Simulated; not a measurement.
## Simulated STM of Rh(110)-(1x2)-H, top site

What would an STM show on Rh(110)-(1x2)-H, top site at several biases?

Method: plane-wave DFT, PBEsol, built-in PAW, in the first sound run; inputs show where later runs differ.

### Step 1. The starting structure

The cell holds 11 atoms: 10 Rh and 1 H. Cell: a = 7.600 Å, b = 2.687 Å, c = 24.138 Å, α = 90.0°, β = 90.0°, γ = 90.0°. Vacuum lies along c.

### Step 2. Relaxing the slab

The structure is relaxed first, because levels and dipoles at a surface follow the positions of the outer atoms.

Input file input.yaml:

```yaml
crystal:
  lattice:
    - [7.6, 0.0, 0.0]
    - [0.0, 2.6870057685, 0.0]
    - [0.0, 0.0, 24.1382722887]
  atoms:
    - { symbol: Rh, position: [0.0, 0.0, 0.3521378787] }
    - { symbol: Rh, position: [0.5, 0.0, 0.3521378787] }
    - { symbol: Rh, position: [0.25, 0.5, 0.4077964971] }
    - { symbol: Rh, position: [0.75, 0.5, 0.4077964971] }
    - { symbol: Rh, position: [0.0, 0.0, 0.4634551154] }
    - { symbol: Rh, position: [0.5, 0.0, 0.4634551154] }
    - { symbol: Rh, position: [0.25, 0.5, 0.5191137337] }
    - { symbol: Rh, position: [0.75, 0.5, 0.5191137337] }
    - { symbol: Rh, position: [0.0, 0.0, 0.574772352] }
    - { symbol: Rh, position: [0.5, 0.0, 0.574772352] }
    - { symbol: H, position: [0.0, 0.0, 0.6478621213] }
kpoints:
  mp_grid: { grid: [4, 10, 1] }
hamiltonian:
  xc: pbesol
scf:
  occupations: { method: fermi_dirac, width: 0.1 }
  convergence: { dr2_threshold: 1.0e-08 }
efield:
  axis: 3
  dipole_correction: true
  ramp_position: 0.97
  ramp_width: 0.06
relax:
  f_tol: 0.015
  max_steps: 90
  constraints: [{ sites: [0, 1, 2, 3] }]
output:
  write_potential: true
  write_density: true
  volumetric_format: npy
```

Started as:

```console
$ dft run input.yaml --threads 4 --pin off --max-ram 6144MiB --backend cpu --events-out ev --progress --plain --runs-dir out
```

Numbers of over 12 decimals in the logs are rounded to 6 here.

Output:

```text
Engine: dft, aarch64-unknown-linux-gnu
Pseudopotentials: kind: paw
Pseudopotential: Rh, paw, valence charge 17, recommended cutoff 420 eV (normal), Rh.paw
Pseudopotential: H, paw, valence charge 1, recommended cutoff 420 eV (normal), H.paw
Functional definition: PBEsol
  exchange = pbesol_x
  correlation = pbesol_c
Crystal: 11 atoms, lattice volume = 492.934 Å³
Basis set: ecut = 420 eV, 9757 PW (Γ), exchange–correlation on 108×36×324 points (8 copies of the dense FFT grid, shifted against one another)
Bands: 103, of which v1, the nominal top of the filled ones, is band 86 counted from 1 (85 counted from 0)
Symmetry: 4 space group operations
Space group: Pmm2 (ITA 25), of the structure as read, at distance tolerance 7.9e-5 Å
k-points: 18 of 40
Non-local potential: Rh, projectors of the file, l = 0: 3, l = 1: 2, l = 2: 2, l = 3: 1
Non-local potential: H, projectors of the file, l = 0: 2, l = 1: 1
PAW form: soft (Blöchl's): semilocal exchange-correlation on the pseudo side does not see the compensation charge
PAW frozen core: Rh, regenerated for the run's functional, and the local potential with it (the file was generated under x = pbe(κ = 0.804, μ = 0.219515), c = pbe(β = 0.066725))
PAW one-centre angular grid: Rh, 590 points (default); XC on 64 Gauss nodes
PAW one-centre angular grid: H, 110 points (default); XC on 64 Gauss nodes
Initial density: superposition of atomic densities (neutral atoms: chi_scale 0, normalization atom), corrected by the library's trained network
Initial wavefunctions: pseudopotential atomic-orbital guess
Functional: x = pbesol(κ = 0.804, μ = 0.123457), c = pbesol(β = 0.046)
SCF iter   1: F=—  HF=-63395.597854 eV  |F-HF|=—  |Δ(HF+E_count)|=         —  Δρ=8.83e-3  dr2=5.45e-1  ethr=1.77e-3  p=-0.078 e·Å  D=-2.87e-2 V/Å  ΔV_dip=0.69 eV  dr2_dipole=4.08e-2  V_vac-E_F(+/−)=5.24/4.54 eV  ⟨swp⟩=8.4  Hψ=8216  notcnv=0  defer=18
efield: sawtooth ramp at fractional position 0.9700 (set: `efield.ramp_position`, or a place that a band, a saddle search or an elastic batch's reference lends), width 0.0600; the density the first Hamiltonian is built on has a dipole p = -0.078 e·Å; the dipole correction subtracts the counter field D = -2.87e-2 V/Å, which shifts the + side's vacuum level by +0.69 eV against the − side's; the planar-averaged density in the ramp window peaks in size at 2.0e-5 e/Å³
preconditioner: auto → LDOS  [metal: Δε(μ)=0.004 eV  Ē_g=5.123 eV  σ=0.100 eV  W_gap=0.01  n_scr=76 (ndim 8)  ℏωp=16.0 eV  f_vac=0.636  D(μ)=19.21/eV (n_scr^D=148)  β→1.0]
SCF iter   2: F=—  HF=-63395.583544 eV  |F-HF|=—  |Δ(HF+E_count)|=   1.43e-2  Δρ=6.76e-3  dr2=1.45e-1  ethr=3.19e-4  p=-0.071 e·Å  D=-2.61e-2 V/Å  ΔV_dip=0.63 eV  dr2_dipole=1.01e-3  V_vac-E_F(+/−)=5.43/4.80 eV  ⟨swp⟩=3.2  Hψ=4163  notcnv=0  defer=37
SCF iter   3: F=—  HF=-63395.553180 eV  |F-HF|=—  |Δ(HF+E_count)|=   3.04e-2  Δρ=1.69e-3  dr2=3.18e-2  ethr=8.45e-5  p=-0.072 e·Å  D=-2.65e-2 V/Å  ΔV_dip=0.64 eV  dr2_dipole=1.05e-3  V_vac-E_F(+/−)=5.40/4.76 eV  ⟨swp⟩=3.2  Hψ=4277  notcnv=0  defer=37
SCF iter   4: F=—  HF=-63395.551372 eV  |F-HF|=—  |Δ(HF+E_count)|=   1.81e-3  Δρ=7.35e-4  dr2=4.15e-3  ethr=1.86e-5  p=-0.071 e·Å  D=-2.60e-2 V/Å  ΔV_dip=0.63 eV  dr2_dipole=1.52e-5  V_vac-E_F(+/−)=5.41/4.78 eV  ⟨swp⟩=2.2  Hψ=2552  notcnv=0  defer=37
SCF iter   5: F=—  HF=-63395.551224 eV  |F-HF|=—  |Δ(HF+E_count)|=   1.48e-4  Δρ=2.82e-4  dr2=8.67e-4  ethr=2.43e-6  p=-0.070 e·Å  D=-2.58e-2 V/Å  ΔV_dip=0.62 eV  dr2_dipole=1.65e-6  V_vac-E_F(+/−)=5.42/4.80 eV  ⟨swp⟩=2.2  Hψ=2590  notcnv=0  defer=37
SCF iter   6: F=—  HF=-63395.551364 eV  |F-HF|=—  |Δ(HF+E_count)|=   1.40e-4  Δρ=9.26e-5  dr2=1.10e-4  ethr=5.07e-7  p=-0.070 e·Å  D=-2.55e-2 V/Å  ΔV_dip=0.62 eV  dr2_dipole=1.38e-6  V_vac-E_F(+/−)=5.42/4.80 eV  ⟨swp⟩=1.9  Hψ=2342  notcnv=0  defer=37
SCF iter   7: F=—  HF=-63395.551386 eV  |F-HF|=—  |Δ(HF+E_count)|=   2.18e-5  Δρ=3.66e-5  dr2=1.06e-5  ethr=6.46e-8  p=-0.069 e·Å  D=-2.55e-2 V/Å  ΔV_dip=0.62 eV  dr2_dipole=1.51e-7  V_vac-E_F(+/−)=5.42/4.81 eV  ⟨swp⟩=1.9  Hψ=2265  notcnv=0  defer=37
SCF iter   8: F=—  HF=-63395.552238 eV  |F-HF|=—  |Δ(HF+E_count)|=   8.52e-4  Δρ=1.28e-5  dr2=1.73e-6  ethr=6.19e-9  p=-0.069 e·Å  D=-2.54e-2 V/Å  ΔV_dip=0.61 eV  dr2_dipole=2.22e-8  V_vac-E_F(+/−)=5.42/4.81 eV  ⟨swp⟩=2.1  Hψ=2464  notcnv=0  defer=37
SCF iter   9: F=—  HF=-63395.552240 eV  |F-HF|=—  |Δ(HF+E_count)|=   1.94e-6  Δρ=5.68e-6  dr2=2.81e-7  ethr=1.01e-9  p=-0.069 e·Å  D=-2.54e-2 V/Å  ΔV_dip=0.61 eV  dr2_dipole=2.11e-8  V_vac-E_F(+/−)=5.42/4.81 eV  ⟨swp⟩=2.0  Hψ=2586  notcnv=0  defer=37
SCF iter  10: F=—  HF=-63395.552240 eV  |F-HF|=—  |Δ(HF+E_count)|=   1.15e-7  Δρ=2.66e-6  dr2=7.77e-8  ethr=1.64e-10  p=-0.069 e·Å  D=-2.54e-2 V/Å  ΔV_dip=0.61 eV  dr2_dipole=5.71e-9  V_vac-E_F(+/−)=5.42/4.81 eV  ⟨swp⟩=2.1  Hψ=2602  notcnv=0  defer=37
SCF iter  11: F=-63395.552241 eV  HF=-63395.552241 eV  |F-HF|=4.03e-8  |Δ(HF+E_count)|=   1.56e-7  Δρ=1.00e-6  dr2=9.19e-9  ethr=5.85e-12  p=-0.069 e·Å  D=-2.54e-2 V/Å  ΔV_dip=0.61 eV  dr2_dipole=2.98e-10  V_vac-E_F(+/−)=5.42/4.81 eV  ⟨swp⟩=8.3  Hψ=13631  notcnv=0
SCF 1 converged in 11 iterations: F = -63395.552241 eV  dr2 = 9.19e-9
  greatest PAW one-centre occupation: 1.000 electrons in one spin orbital (limit 2), on the Rh atom at site 5 (counted from 0), in its partial waves of l = 0
relax step   1: F+E_penalty+E_count = -63395.55224064 eV  Δ(F+E_penalty+E_count) = +0.000e0 eV  max|allowed force component| = 1.777e0 eV/Å  Δτ_max = 0.0000 Å  (11 SCF iters, accepted)
Initial density: handed on by an earlier stage of this run
Initial wavefunctions: those handed on with the density
iter 1 solved again at ethr=1.92e-3 eV; its pass at ethr=3.10e-3 eV (dr2=3.28e0 eV) is discarded
SCF iter   1: F=—  HF=-63396.055791 eV  |F-HF|=—  |Δ(HF+E_count)|=         —  Δρ=1.61e-2  dr2=3.08e0  ethr=1.92e-3  p=-0.069 e·Å  D=-2.54e-2 V/Å  ΔV_dip=0.61 eV  dr2_dipole=2.16e-1  V_vac-E_F(+/−)=5.41/4.79 eV  ⟨swp⟩=1.1  Hψ=6535  notcnv=0  defer=31
efield: sawtooth ramp at fractional position 0.9700 (set: `efield.ramp_position`, or a place that a band, a saddle search or an elastic batch's reference lends), width 0.0600; the density the first Hamiltonian is built on has a dipole p = -0.069 e·Å; the dipole correction subtracts the counter field D = -2.54e-2 V/Å, which shifts the + side's vacuum level by +0.61 eV against the − side's; the planar-averaged density in the ramp window peaks in size at 3.9e-6 e/Å³
[...]
SCF iter  10: F=-63395.970204 eV  HF=-63395.970204 eV  |F-HF|=1.88e-8  |Δ(HF+E_count)|=   1.98e-7  Δρ=6.18e-7  dr2=3.62e-9  ethr=5.85e-12  p=-0.065 e·Å  D=-2.38e-2 V/Å  ΔV_dip=0.57 eV  dr2_dipole=1.43e-11  V_vac-E_F(+/−)=5.31/4.73 eV  ⟨swp⟩=9.8  Hψ=12881  notcnv=0
SCF 3 converged in 10 iterations: F = -63395.970204 eV  dr2 = 3.62e-9
  greatest PAW one-centre occupation: 1.000 electrons in one spin orbital (limit 2), on the Rh atom at site 8 (counted from 0), in its partial waves of l = 0
relax step   3: F+E_penalty+E_count = -63395.97020392 eV  Δ(F+E_penalty+E_count) = -4.041e-2 eV  max|allowed force component| = 2.363e-1 eV/Å  Δτ_max = 0.0802 Å  (10 SCF iters, accepted)
[...]
relax step   4: F+E_penalty+E_count = -63395.97294646 eV  Δ(F+E_penalty+E_count) = -2.743e-3 eV  max|allowed force component| = 1.189e-1 eV/Å  Δτ_max = 0.0364 Å  (10 SCF iters, accepted)
[...]
relax step   5: F+E_penalty+E_count = -63395.97600458 eV  Δ(F+E_penalty+E_count) = -3.058e-3 eV  max|allowed force component| = 2.049e-2 eV/Å  Δτ_max = 0.0250 Å  (10 SCF iters, accepted)
SCF iter   1: F=—  HF=-63395.975092 eV  |F-HF|=—  |Δ(HF+E_count)|=         —  Δρ=1.28e-4  dr2=9.92e-5  ethr=2.08e-7  p=-0.066 e·Å  D=-2.44e-2 V/Å  ΔV_dip=0.59 eV  dr2_dipole=1.57e-5  V_vac-E_F(+/−)=5.30/4.71 eV  ⟨swp⟩=2.7  Hψ=3236  notcnv=0  defer=34
efield: sawtooth ramp at fractional position 0.9700 (set: `efield.ramp_position`, or a place that a band, a saddle search or an elastic batch's reference lends), width 0.0600; the density the first Hamiltonian is built on has a dipole p = -0.066 e·Å; the dipole correction subtracts the counter field D = -2.44e-2 V/Å, which shifts the + side's vacuum level by +0.59 eV against the − side's; the planar-averaged density in the ramp window peaks in size at 3.9e-6 e/Å³
preconditioner: auto → LDOS  [metal: Δε(μ)=0.004 eV  Ē_g=5.277 eV  σ=0.100 eV  W_gap=0.01  n_scr=76 (ndim 8)  ℏωp=16.0 eV  f_vac=0.643  D(μ)=19.26/eV (n_scr^D=148)  β→1.0]
SCF iter   2: F=—  HF=-63395.974959 eV  |F-HF|=—  |Δ(HF+E_count)|=   1.34e-4  Δρ=4.84e-5  dr2=1.43e-5  ethr=5.80e-8  p=-0.067 e·Å  D=-2.45e-2 V/Å  ΔV_dip=0.59 eV  dr2_dipole=1.08e-6  V_vac-E_F(+/−)=5.30/4.71 eV  ⟨swp⟩=2.0  Hψ=2915  notcnv=0  defer=34
SCF iter   3: F=—  HF=-63395.976050 eV  |F-HF|=—  |Δ(HF+E_count)|=   1.09e-3  Δρ=3.36e-5  dr2=8.07e-6  ethr=8.35e-9  p=-0.067 e·Å  D=-2.44e-2 V/Å  ΔV_dip=0.59 eV  dr2_dipole=1.91e-9  V_vac-E_F(+/−)=5.30/4.71 eV  ⟨swp⟩=2.6  Hψ=3236  notcnv=0  defer=34
SCF iter   4: F=—  HF=-63395.976049 eV  |F-HF|=—  |Δ(HF+E_count)|=   9.46e-7  Δρ=8.03e-6  dr2=8.16e-7  ethr=4.72e-9  p=-0.067 e·Å  D=-2.44e-2 V/Å  ΔV_dip=0.59 eV  dr2_dipole=3.36e-8  V_vac-E_F(+/−)=5.30/4.71 eV  ⟨swp⟩=2.4  Hψ=2954  notcnv=0  defer=34
SCF iter   5: F=—  HF=-63395.976050 eV  |F-HF|=—  |Δ(HF+E_count)|=   4.65e-7  Δρ=3.80e-6  dr2=1.12e-7  ethr=4.77e-10  p=-0.067 e·Å  D=-2.44e-2 V/Å  ΔV_dip=0.59 eV  dr2_dipole=4.59e-9  V_vac-E_F(+/−)=5.30/4.71 eV  ⟨swp⟩=2.4  Hψ=2955  notcnv=0  defer=34
SCF iter   6: F=—  HF=-63395.976050 eV  |F-HF|=—  |Δ(HF+E_count)|=   5.69e-7  Δρ=1.18e-6  dr2=1.24e-8  ethr=6.58e-11  p=-0.067 e·Å  D=-2.44e-2 V/Å  ΔV_dip=0.59 eV  dr2_dipole=1.47e-12  V_vac-E_F(+/−)=5.30/4.71 eV  ⟨swp⟩=1.8  Hψ=2302  notcnv=0  defer=34
SCF iter   7: F=-63395.976050 eV  HF=-63395.976050 eV  |F-HF|=2.13e-8  |Δ(HF+E_count)|=   7.72e-8  Δρ=4.72e-7  dr2=2.22e-9  ethr=5.85e-12  p=-0.067 e·Å  D=-2.44e-2 V/Å  ΔV_dip=0.59 eV  dr2_dipole=4.38e-11  V_vac-E_F(+/−)=5.30/4.71 eV  ⟨swp⟩=9.2  Hψ=12234  notcnv=0
SCF 6 converged in 7 iterations: F = -63395.976050 eV  dr2 = 2.22e-9
relax step   6: F+E_penalty+E_count = -63395.97605024 eV  Δ(F+E_penalty+E_count) = -4.566e-5 eV  max|allowed force component| = 2.577e-3 eV/Å  Δτ_max = 0.0015 Å  (7 SCF iters, accepted)
NSCF: frozen V_eff on 18 k-points
the band table was solved once a step of the walk had ended and its energy, with any forces and stress, was formed, with the checks that follow a solve (9532 applications of the Hamiltonian). They found nothing against the state; the energy, forces and stress were not computed again (output.eigenvalues in the input reference)
WARN: The output density's exchange-correlation potential varies sharply where the density is thin. Do not read a vacuum level from v_tot or v_xc, or from such a field of the output density. On a cell that repeats whose density bears no net charge and no dipole along the vacuum's axis use v_es (v_loc + v_h of the components); under efield.dipole_correction with no amplitude use v_es + v_field, which holds any externa [...]
SCF converged after 7 iterations
Free energy (F): -63395.976050 eV
Harris-Foulkes:  -63395.976050 eV  (|F-HF|=2.13e-8)
Internal energy: -63395.356254 eV  (E = F + TS)
E sigma→0 (E₀):  -63395.666152 eV
Entropy (-TS):   -0.619796 eV (-56.345 meV/atom)
Fermi energy:    2.603275 eV
Dipole field:    D = -0.024450 V/Å  (p = -0.066604 e·Å, saw-weighted, corrected)
Work function:   Φ+ = 5.3001 eV   Φ− = 4.7100 eV
Levels:          The Fermi level and band energies are counted from a zero that moves with the ramp; work functions are not
--- Per-component energies (eV) ---
  E_band       = -4160.109458
  E_kinetic    = 5734.361146
  E_local      = -290330.242781  (includes V_loc(G=0)·N_el)
  E_nonlocal   = 3577.349639
  E_hartree    = 141180.526509
  E_xc         = -2202.843547
  E_vxc        = -2774.840166  (∫ρ·V_xc dr)
  E_paw        = -35243.183855  (= ΣΔE_a)
  E_vpaw       = -2724.039072  (= ΣTr[D̂ρ^β])
  E_aug_tail   = 0.006998  (compensation charges beyond the density's cutoff)
  E_efield     = 0.000814  (sawtooth field / dipole correction)
  E_vefield    = -3.750260  (∫n·V_field dr)
  E_ewald      = 113885.906826
  E_core_change = 2.761997  (= ΣΔE_core)
  E_smearing   = -0.619796  (= −TS)
  E_closure    = -0.000000  (closes the sum)
  Σ components = -63395.976050   (vs F -63395.976050, Δ=0.00e0)
--- Forces (eV/Å), atoms counted from 1 ---
  atom   1  Rh     0.00000000     0.00000000     0.63132125
  atom   2  Rh     0.00000000     0.00000000     1.10315975
  atom   3  Rh     0.13864103     0.00000000    -0.86748664
  atom   4  Rh    -0.13864103     0.00000000    -0.86748664
  atom   5  Rh     0.00000000     0.00000000     0.00257669
  atom   6  Rh    -0.00000000     0.00000000    -0.00158583
  atom   7  Rh    -0.00088904     0.00000000     0.00048806
  atom   8  Rh     0.00088904     0.00000000     0.00048806
  atom   9  Rh    -0.00000000     0.00000000    -0.00031601
  atom  10  Rh     0.00000000     0.00000000     0.00005296
  atom  11  H     -0.00000000     0.00000000    -0.00120946
  max |Σ_I F_I| component: 2.19e-6 eV/Å
--- Band table (eV; the first three rows and the last of 18) ---
  k-point 0: bands = [... 82 lower, 2.1426, 2.3492, 2.4529, 2.5826, 2.6509, 2.8696, 2.9493, 2.9692, ... 13 higher]
  k-point 1: bands = [... 82 lower, 2.1121, 2.1483, 2.1617, 2.3544, 2.4334, 2.5778, 2.6900, 2.8585, ... 13 higher]
  k-point 2: bands = [... 82 lower, 2.0241, 2.1277, 2.2098, 2.2596, 2.3300, 2.3990, 2.4863, 2.8204, ... 13 higher]
  k-point 17: bands = [... 82 lower, 2.6112, 2.7970, 3.0649, 3.3226, 3.3490, 3.3886, 3.4017, 3.4491, ... 13 higher]
--- Relaxed structure (6 steps of the walk, 6 accepted, 0 SCFs on fresh bases) ---
  F+E_penalty+E_count = -63395.97605024 eV   max|allowed force component| = 2.577e-3 eV/Å
  atoms:
    - { symbol: Rh, position: [0.0, 0.0, 0.3521378787] }
    - { symbol: Rh, position: [0.5, 0.0, 0.3521378787] }
    - { symbol: Rh, position: [0.25, 0.5, 0.407796] }
    - { symbol: Rh, position: [0.75, 0.5, 0.407796] }
    - { symbol: Rh, position: [-2.422144542896822e-18, 0.0, 0.458876] }
    - { symbol: Rh, position: [0.5, 0.0, 0.460669] }
    - { symbol: Rh, position: [0.243657, 0.5, 0.520240] }
    - { symbol: Rh, position: [0.756343, 0.5, 0.520240] }
    - { symbol: Rh, position: [-1.5316782092222195e-18, 0.0, 0.571877] }
    - { symbol: Rh, position: [0.5, 0.0, 0.566215] }
    - { symbol: H, position: [-5.746528344070058e-18, 0.0, 0.636998] }
```

Wall time 2.2 min (4 threads of Arm Neoverse V2, shared host); peak memory 1.5 GiB.

Relaxation path:

```csv
step,energy less that of the first step (eV),largest force component (eV/Å)
1,0.0000,1.7766
2,-0.3776,0.5487
3,-0.4180,0.2363
4,-0.4207,0.1189
5,-0.4238,0.0205
6,-0.4238,0.0026
```

Forces are held to the 4 operations that the run works with; a distortion that breaks them can't arise in this run.

The atoms that moved most (Å):

```csv
atom,dx,dy,dz,length
H11,0.000,0.000,-0.262,0.262
Rh10,0.000,0.000,-0.207,0.207
Rh5,0.000,0.000,-0.111,0.111
Rh9,0.000,0.000,-0.070,0.070
Rh6,0.000,0.000,-0.067,0.067
Rh8,0.048,0.000,0.027,0.055
Rh7,-0.048,0.000,0.027,0.055
```

Final coordinates:

```cif
data_structure
_symmetry_space_group_name_H-M 'P 1'
_symmetry_Int_Tables_number 1
_cell_length_a 7.6000
_cell_length_b 2.6870
_cell_length_c 24.1383
_cell_angle_alpha 90.000
_cell_angle_beta 90.000
_cell_angle_gamma 90.000
_cell_volume 492.93
loop_
_atom_site_label
_atom_site_type_symbol
_atom_site_fract_x
_atom_site_fract_y
_atom_site_fract_z
_atom_site_occupancy
Rh1 Rh 0.00000 0.00000 0.35214 1
Rh2 Rh 0.50000 0.00000 0.35214 1
Rh3 Rh 0.25000 0.50000 0.40780 1
Rh4 Rh 0.75000 0.50000 0.40780 1
Rh5 Rh 0.00000 0.00000 0.45888 1
Rh6 Rh 0.50000 0.00000 0.46067 1
Rh7 Rh 0.24366 0.50000 0.52024 1
Rh8 Rh 0.75634 0.50000 0.52024 1
Rh9 Rh 0.00000 0.00000 0.57188 1
Rh10 Rh 0.50000 0.00000 0.56622 1
H11 H 0.00000 0.00000 0.63700 1
```

This step gave:

- energy at zero smearing: -63395.6662 eV
- work function, upper face: 5.300 eV
- work function, lower face: 4.710 eV
- dipole along the normal: -0.06660 e·Å
- step between the vacuum levels: 0.5902 eV

The relaxation took 6 steps and lowered the energy by 0.42 eV; the largest force on the free atoms ends at 0.0026 eV/Å.

The work function of the upper face is 5.30 eV.

(Part 1 of 4 ends here.)

[Logs are printed without paths, hosts, clocks, repeated set-up lines and the standing remarks that a program may print on its own settings, such as how far it seeks lower states.]

[Hosts, paths, dates, database ids (printed as entryN), source tags and the programs' standing remarks are cut or masked in the printed files.]
